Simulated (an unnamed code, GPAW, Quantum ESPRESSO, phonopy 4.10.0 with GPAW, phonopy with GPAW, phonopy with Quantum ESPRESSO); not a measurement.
# Ag3IO (Pm-3m): frozen phonons in the unit cell, part 2 of 2

Is this structure of Ag3IO (Pm-3m) stable at the zone centre, and do the programs agree?

Quantum ESPRESSO 7.5; DFT LDA, scalar-relativistic, plane waves, JTH PAW pseudopotentials (first level; the others are named where they enter).

So far. Step 2 (A first look): No gap opens on this mesh, so smearing is kept; the start stands at -13 GPa. Step 5 (Force constants by phonopy, Quantum ESPRESSO LDA (own …): The lowest optical mode at Γ is imaginary, 75i cm⁻¹.

The structure was built from a prototype and need not be the compound's stable phase.

## 7. Forces on displaced atoms, GPAW LDA (own cell)

Level of this step: DFT LDA, scalar-relativistic, plane waves, GPAW PAW setups (GPAW).

Input file forces.py:

```python
import os
import numpy as np
from ase.io import read, write
from gpaw import GPAW, PW, FermiDirac
from glob import glob
from ase.parallel import parprint, world

def calculator(label):
    return GPAW(mode=PW(650), xc='LDA', kpts={'size': (8, 8, 8), 'gamma': True}, occupations=FermiDirac(0.1),
                convergence={'forces': 1e-4, 'density': 1e-7}, maxiter=200, txt=label + '.txt')

forces = []
for name in sorted(glob('POSCAR-*')):
    atoms = read(name, format='vasp')
    atoms.calc = calculator(name.replace('POSCAR', 'disp'))
    forces.append(atoms.get_forces())
    parprint(name, 'energy', round(atoms.get_potential_energy(), 6), 'eV  largest force', round(float(abs(forces[-1]).max()), 5), 'eV/A', flush=True)
if world.rank == 0:
    np.save('forces.npy', np.array(forces))
```

Input file POSCAR:

```
I  O  Ag
 1.0000000000000000
     4.4886185999999970    0.0000000000000000    0.0000000000000000
     0.0000000000000000    4.4886185999999970    0.0000000000000000
     0.0000000000000000    0.0000000000000000    4.4886185999999970
 I   O   Ag 
   1   1   3
Direct
  0.0000000000000000  0.0000000000000000  0.0000000000000000
  0.5000000000000000  0.5000000000000000  0.5000000000000000
  0.5000000000000000  0.5000000000000000  0.0000000000000000
  0.5000000000000000  0.0000000000000000  0.5000000000000000
  0.0000000000000000  0.5000000000000000  0.5000000000000000
```

Input file displace.py:

```python
import phonopy
from phonopy.interface.calculator import read_crystal_structure, write_supercells_with_displacements

cell, info = read_crystal_structure('POSCAR', interface_mode='vasp')
ph = phonopy.Phonopy(cell, supercell_matrix=[1, 1, 1], primitive_matrix='P')
ph.generate_displacements(distance=0.01)
write_supercells_with_displacements('vasp', ph.supercell, ph.supercells_with_displacements)
ph.save('phonopy_disp.yaml')
print(len(ph.supercells_with_displacements), 'displaced supercells of', len(ph.supercell), 'atoms')
```

The run is started by

```
python displace.py
mpirun -n 4 gpaw python forces.py
```

Log:

```text
POSCAR-001 energy -19.537025 eV  largest force 0.01448 eV/A
POSCAR-002 energy -19.536792 eV  largest force 0.07541 eV/A
POSCAR-003 energy -19.536902 eV  largest force 0.05331 eV/A
```

Worked out from the results:

```
net force left over, by displaced cell : 0, 1.30e-4, 1.00e-5 eV/Å
```

The largest force components lie between 0.014 and 0.075 eV/Å. The forces are taken at 650 eV, well under the cutoff of the relaxation, so they carry a larger basis error.

## 8. From forces to phonons, GPAW LDA (own cell)

Input file phonons.py:

```python
import numpy as np
import phonopy

ph = phonopy.load('phonopy_disp.yaml', produce_fc=False, is_nac=False)
f = np.load('forces.npy')
ph.forces = f - f.mean(axis=1, keepdims=True)
ph.produce_force_constants()
ph.symmetrize_force_constants()
ph.run_qpoints([[0, 0, 0]])
print('THz', np.round(ph.qpoints.frequencies[0], 3))
ph.set_irreps([0, 0, 0], degeneracy_tolerance=0.05)
ph.show_irreps()
```

The run is started by

```
python phonons.py
```

Log:

```text
THz [-2.276 -2.276 -2.276 -0.387 -0.387 -0.387  0.     0.     0.     1.961
  1.961  1.961 10.646 10.646 10.646]

-------------------------------
  Irreducible representations
-------------------------------
q-point: [0. 0. 0.]
Point group: m-3m
Point group at q-point: m-3m

Original rotation matrices:

     1         2         3         4         5         6
 --------  --------  --------  --------  --------  --------
  1  0  0  -1  0  0   0 -1  0   0  1  0  -1  0  0   1  0  0
  0  1  0   0 -1  0   1  0  0  -1  0  0   0 -1  0   0  1  0
  0  0  1   0  0 -1   0  0  1   0  0 -1   0  0  1   0  0 -1

     7         8         9        10        11        12
 --------  --------  --------  --------  --------  --------
  0  1  0   0 -1  0   1  0  0  -1  0  0   0 -1  0   0  1  0
 -1  0  0   1  0  0   0 -1  0   0  1  0  -1  0  0   1  0  0
  0  0  1   0  0 -1   0  0 -1   0  0  1   0  0 -1   0  0  1

    13        14        15        16        17        18
 --------  --------  --------  --------  --------  --------
 -1  0  0   1  0  0   0  1  0   0 -1  0   0  0  1   0  0 -1
  0  1  0   0 -1  0   1  0  0  -1  0  0   1  0  0  -1  0  0
  0  0 -1   0  0  1   0  0 -1   0  0  1   0  1  0   0 -1  0

    19        20        21        22        23        24
 --------  --------  --------  --------  --------  --------
  0  0  1   0  0 -1   0  0  1   0  0 -1   0  0  1   0  0 -1
  0 -1  0   0  1  0  -1  0  0   1  0  0   0  1  0   0 -1  0
  1  0  0  -1  0  0   0 -1  0   0  1  0  -1  0  0   1  0  0

    25        26        27        28        29        30
 --------  --------  --------  --------  --------  --------
  0  0 -1   0  0  1   0  0 -1   0  0  1   0  0 -1   0  0  1
  1  0  0  -1  0  0   0 -1  0   0  1  0  -1  0  0   1  0  0
  0 -1  0   0  1  0  -1  0  0   1  0  0   0  1  0   0 -1  0

    31        32        33        34        35        36
 --------  --------  --------  --------  --------  --------
  0  0 -1   0  0  1   0  1  0   0 -1  0   1  0  0  -1  0  0
[...]
37        38        39        40        41        42
 --------  --------  --------  --------  --------  --------
[...]
43        44        45        46        47        48
 --------  --------  --------  --------  --------  --------
[...]
Transformation matrix:

 1.000  0.000  0.000
 0.000  1.000  0.000
 0.000  0.000  1.000

Rotation matrices after transformation matrix:

     E         i        C4        S4       C4^2       sgh
 --------  --------  --------  --------  --------  --------
[...]
C4        S4       C4^2       sgh       C2        sgd
 --------  --------  --------  --------  --------  --------
[...]
C4^2       sgh       C2        sgd       C3        S6
 --------  --------  --------  --------  --------  --------
[...]
C2        sgd       C3        S6        C4        S4
 --------  --------  --------  --------  --------  --------
[...]
C3        S6        C2        sgd       C3        S6
 --------  --------  --------  --------  --------  --------
[...]
C4        S4        C3        S6        C4        S4
 --------  --------  --------  --------  --------  --------
[...]
0  1  0   0 -1  0   0  0  1   0  0 -1   0  0  1   0  0 -1
  1  0  0  -1  0  0   1  0  0  -1  0  0   0 -1  0   0  1  0

    C3        S6        C2        sgd       C3        S6
 --------  --------  --------  --------  --------  --------
  0 -1  0   0  1  0  -1  0  0   1  0  0   0 -1  0   0  1  0
  0  0  1   0  0 -1   0  0  1   0  0 -1   0  0 -1   0  0  1
 -1  0  0   1  0  0   0  1  0   0 -1  0   1  0  0  -1  0  0

    C2        sgd       C3        S6        C4        S4
 --------  --------  --------  --------  --------  --------
 -1  0  0   1  0  0   0  1  0   0 -1  0   1  0  0  -1  0  0
  0  0 -1   0  0  1   0  0 -1   0  0  1   0  0 -1   0  0  1
  0 -1  0   0  1  0  -1  0  0   1  0  0   0  1  0   0 -1  0

Character table:

  1 (  -2.276): T1u
    ( 3,   0.0) ( 3, 180.0) ( 1,   0.0) ( 1, 180.0) ( 1, 180.0) ( 1,   0.0)
    ( 1,   0.0) ( 1, 180.0) ( 1, 180.0) ( 1,   0.0) ( 1, 180.0) ( 1,   0.0)
    ( 1, 180.0) ( 1,   0.0) ( 1, 180.0) ( 1,   0.0) ( 0,   0.0) ( 0,   0.0)
    ( 1, 180.0) ( 1,   0.0) ( 0,   0.0) ( 0,   0.0) ( 1,   0.0) ( 1, 180.0)
    ( 0,   0.0) ( 0,   0.0) ( 1, 180.0) ( 1,   0.0) ( 0,   0.0) ( 0,   0.0)
    ( 1,   0.0) ( 1, 180.0) ( 0,   0.0) ( 0,   0.0) ( 1,   0.0) ( 1, 180.0)
    ( 0,   0.0) ( 0,   0.0) ( 1, 180.0) ( 1,   0.0) ( 0,   0.0) ( 0,   0.0)
    ( 1, 180.0) ( 1,   0.0) ( 0,   0.0) ( 0,   0.0) ( 1,   0.0) ( 1, 180.0)

  4 (  -0.387): T2u
    ( 3,   0.0) ( 3, 180.0) ( 1, 180.0) ( 1,   0.0) ( 1, 180.0) ( 1,   0.0)
    ( 1, 180.0) ( 1,   0.0) ( 1, 180.0) ( 1,   0.0) ( 1,   0.0) ( 1, 180.0)
    ( 1, 180.0) ( 1,   0.0) ( 1,   0.0) ( 1, 180.0) ( 0,   0.0) ( 0,   0.0)
    ( 1,   0.0) ( 1, 180.0) ( 0,   0.0) ( 0,   0.0) ( 1, 180.0) ( 1,   0.0)
    ( 0,   0.0) ( 0,   0.0) ( 1,   0.0) ( 1, 180.0) ( 0,   0.0) ( 0,   0.0)
    ( 1, 180.0) ( 1,   0.0) ( 0,   0.0) ( 0,   0.0) ( 1, 180.0) ( 1,   0.0)
    ( 0,   0.0) ( 0,   0.0) ( 1,   0.0) ( 1, 180.0) ( 0,   0.0) ( 0,   0.0)
    ( 1,   0.0) ( 1, 180.0) ( 0,   0.0) ( 0,   0.0) ( 1, 180.0) ( 1,   0.0)

  7 (  -0.000): T1u
[...]
10 (   1.961): T1u
[...]
13 (  10.646): T1u
    ( 3,   0.0) ( 3, 180.0) ( 1,   0.0) ( 1, 180.0) ( 1, 180.0) ( 1,   0.0)
    ( 1,   0.0) ( 1, 180.0) ( 1, 180.0) ( 1,   0.0) ( 1, 180.0) ( 1,   0.0)
    ( 1, 180.0) ( 1,   0.0) ( 1, 180.0) ( 1,   0.0) ( 0,   0.0) ( 0,   0.0)
    ( 1, 180.0) ( 1,   0.0) ( 0,   0.0) ( 0,   0.0) ( 1,   0.0) ( 1, 180.0)
    ( 0,   0.0) ( 0,   0.0) ( 1, 180.0) ( 1,   0.0) ( 0,   0.0) ( 0,   0.0)
    ( 1,   0.0) ( 1, 180.0) ( 0,   0.0) ( 0,   0.0) ( 1,   0.0) ( 1, 180.0)
    ( 0,   0.0) ( 0,   0.0) ( 1, 180.0) ( 1,   0.0) ( 0,   0.0) ( 0,   0.0)
    ( 1, 180.0) ( 1,   0.0) ( 0,   0.0) ( 0,   0.0) ( 1,   0.0) ( 1, 180.0)
```

Numbers from this step:

```
highest optical zone-centre mode (no LO-TO term) : 355.1 cm⁻¹
lowest optical zone-centre mode                  : -75.91 cm⁻¹
```

No LO-TO term; unit eigenvectors of the mass-weighted matrix. Modes at Γ, with each element's share of the kinetic energy (negative means imaginary):

| mode | frequency (cm⁻¹) | symmetry | I % | O % | Ag % |
| --- | --- | --- | --- | --- | --- |
| 1 | -75.9 | T1u | 5 | 15 | 80 |
| 2 | -75.9 | T1u | 5 | 15 | 80 |
| 3 | -75.9 | T1u | 5 | 15 | 80 |
| 4 | -12.9 | T2u | 0 | 0 | 100 |
| 5 | -12.9 | T2u | 0 | 0 | 100 |
| 6 | -12.9 | T2u | 0 | 0 | 100 |
| 7 | 0.0 | T1u | 27 | 3 | 69 |
| 8 | 0.0 | T1u | 27 | 3 | 69 |
| 9 | 0.0 | T1u | 27 | 3 | 69 |
| 10 | 65.4 | T1u | 68 | 0 | 32 |
| 11 | 65.4 | T1u | 68 | 0 | 32 |
| 12 | 65.4 | T1u | 68 | 0 | 32 |
| 13 | 355.1 | T1u | 0 | 81 | 18 |
| 14 | 355.1 | T1u | 0 | 81 | 18 |
| 15 | 355.1 | T1u | 0 | 81 | 18 |

The highest optical mode goes from 361 cm⁻¹ in the first level to 355 cm⁻¹, in a cell 0.3 % larger, which alone would push it that way.

## 9. Side by side: Quantum ESPRESSO LDA JTH PAW 50 (own cell) and GPAW LDA 650 (own cell)

Both runs label their modes, so like is set beside like.

Numbers from this step:

| Property | Result |
| --- | --- |
| root-mean-square difference | 3.45 cm⁻¹ |
| largest difference | 6.17 cm⁻¹ |

Optical modes, paired by symmetry label. Frequencies side by side, by row:

| q (reciprocal lattice) | mode | Quantum ESPRESSO LDA JTH PAW 50 (own cell) (cm⁻¹) | GPAW LDA 650 (own cell) (cm⁻¹) |
| --- | --- | --- | --- |
| 0 0 0 | 1 | -74.71 | -75.91 |
| 0 0 0 | 2 | -74.71 | -75.91 |
| 0 0 0 | 3 | -74.71 | -75.91 |
| 0 0 0 | 4 | -10.21 | -12.91 |
| 0 0 0 | 5 | -10.21 | -12.91 |
| 0 0 0 | 6 | -10.21 | -12.91 |
| 0 0 0 | 10 | 66.36 | 65.41 |
| 0 0 0 | 11 | 66.36 | 65.41 |
| 0 0 0 | 12 | 66.36 | 65.41 |
| 0 0 0 | 13 | 361.3 | 355.1 |
| 0 0 0 | 14 | 361.3 | 355.1 |
| 0 0 0 | 15 | 361.3 | 355.1 |

The largest difference on the solved modes is 6.2 cm⁻¹, 1.7 % of the first level's highest frequency, on a mode that goes from 361 to 355 cm⁻¹.

## 10. Displaced cells, GPAW LDA szp(dzp)

Atomic orbitals (szp(dzp)) on a grid make a smaller and less complete basis than plane waves.

This step: DFT LDA, scalar-relativistic, numerical atomic orbitals (szp(dzp)), GPAW PAW setups (GPAW 26.7.0).

forces.py, as its differences from that of step 7:

```diff
@@ -3,3 +3,3 @@
 from ase.io import read, write
-from gpaw import GPAW, PW, FermiDirac
+from gpaw import GPAW, FermiDirac
 from glob import glob
@@ -8,4 +8,4 @@
 def calculator(label):
-    return GPAW(mode=PW(650), xc='LDA', kpts={'size': (8, 8, 8), 'gamma': True}, occupations=FermiDirac(0.1),
-                convergence={'forces': 1e-4, 'density': 1e-7}, maxiter=200, txt=label + '.txt')
+    return GPAW(mode='lcao', basis='szp(dzp)', h=0.14, xc='LDA', kpts={'size': (8, 8, 8), 'gamma': True},
+                occupations=FermiDirac(0.1), convergence={'density': 1e-7}, maxiter=200, txt=label + '.txt')
```

Input file POSCAR:

```
I  O  Ag
 1.0000000000000000
     4.4835206999999979    0.0000000000000000    0.0000000000000000
     0.0000000000000000    4.4835206999999979    0.0000000000000000
     0.0000000000000000    0.0000000000000000    4.4835206999999979
 I   O   Ag 
   1   1   3
Direct
  0.0000000000000000  0.0000000000000000  0.0000000000000000
  0.5000000000000000  0.5000000000000000  0.5000000000000000
  0.5000000000000000  0.5000000000000000  0.0000000000000000
  0.5000000000000000  0.0000000000000000  0.5000000000000000
  0.0000000000000000  0.5000000000000000  0.5000000000000000
```

displace.py is that of step 7.

The run is started by

```
python displace.py
mpirun -n 4 gpaw python forces.py
```

Log:

```text
POSCAR-001 energy -17.133647 eV  largest force 0.01513 eV/A
POSCAR-002 energy -17.133205 eV  largest force 0.09212 eV/A
```

The run was cut off at its time limit.

The time allotted to this level ran out, so this level gives no phonons.

## 11. All levels side by side

Results are set side by side.

Optical modes at the zone centre, no LO-TO term. Levels:

| level | volume (Å³/atom) | highest (cm⁻¹) | median (cm⁻¹) | lowest optical (cm⁻¹) | imaginary modes |
| --- | --- | --- | --- | --- | --- |
| Quantum ESPRESSO LDA JTH PAW 50 (own cell) | 18.03 | 361.3 | 28.1 | -74.7 | 6 |
| GPAW LDA 650 (own cell) | 18.09 | 355.1 | 26.2 | -75.9 | 6 |

The highest mode spans 355.1 to 361.3 cm⁻¹ over the rows.

## 12. What came out

| Property | Result |
| --- | --- |
| space group after relaxation | Pm-3m |
| highest and lowest optical mode, Quantum ESPRESSO LDA JTH PAW 50 (own cell) | 361 and -75 cm⁻¹ |
| highest and lowest optical mode, GPAW LDA 650 (own cell) | 355 and -76 cm⁻¹ |
| highest optical zone-centre mode (no LO-TO term) (first level) | 361.3 cm⁻¹ |

What this shows: With Quantum ESPRESSO LDA the optical modes of Ag3IO at the zone centre run from 75i to 361 cm⁻¹, so the structure is a saddle point at this level. Each in its own relaxed cell, GPAW LDA 650 misses Quantum ESPRESSO LDA JTH PAW 50 by 0.95 % of its highest frequency (root mean square). Imaginary modes count as negative numbers here; near zero a small change of the force constants moves a frequency far, so these shares overstate differences in soft modes and another measure could rank the levels otherwise. No phonons were obtained from GPAW LDA szp(dzp). Every level has imaginary modes at the zone centre, so this structure is a saddle point. These are harmonic frequencies at zero temperature: anharmonic shifts and linewidths and thermal expansion are left out. Spin-orbit coupling is left out, which can matter for the heavy elements here. In a metal the frequencies hang on the k mesh and the smearing, most of all near Kohn anomalies. The unnamed code's run uses PAW files made for PBE under another functional. The structure is a hypothetical one, built on a prototype. The electrons are smeared by 0.1 eV in the forces, which acts like an electron temperature; in a metal or semimetal, modes can move by several per cent with it and with the k mesh.

[Host names and launcher messages were left out of these logs when they were recorded.]

[Logs are printed without paths, hosts, clocks, repeated set-up lines and the standing remarks that a program may print on its own settings, such as how far it seeks lower states.]

[Hosts, paths, dates, database ids (printed as entryN), source tags and the programs' standing remarks are cut or masked in the printed files.]
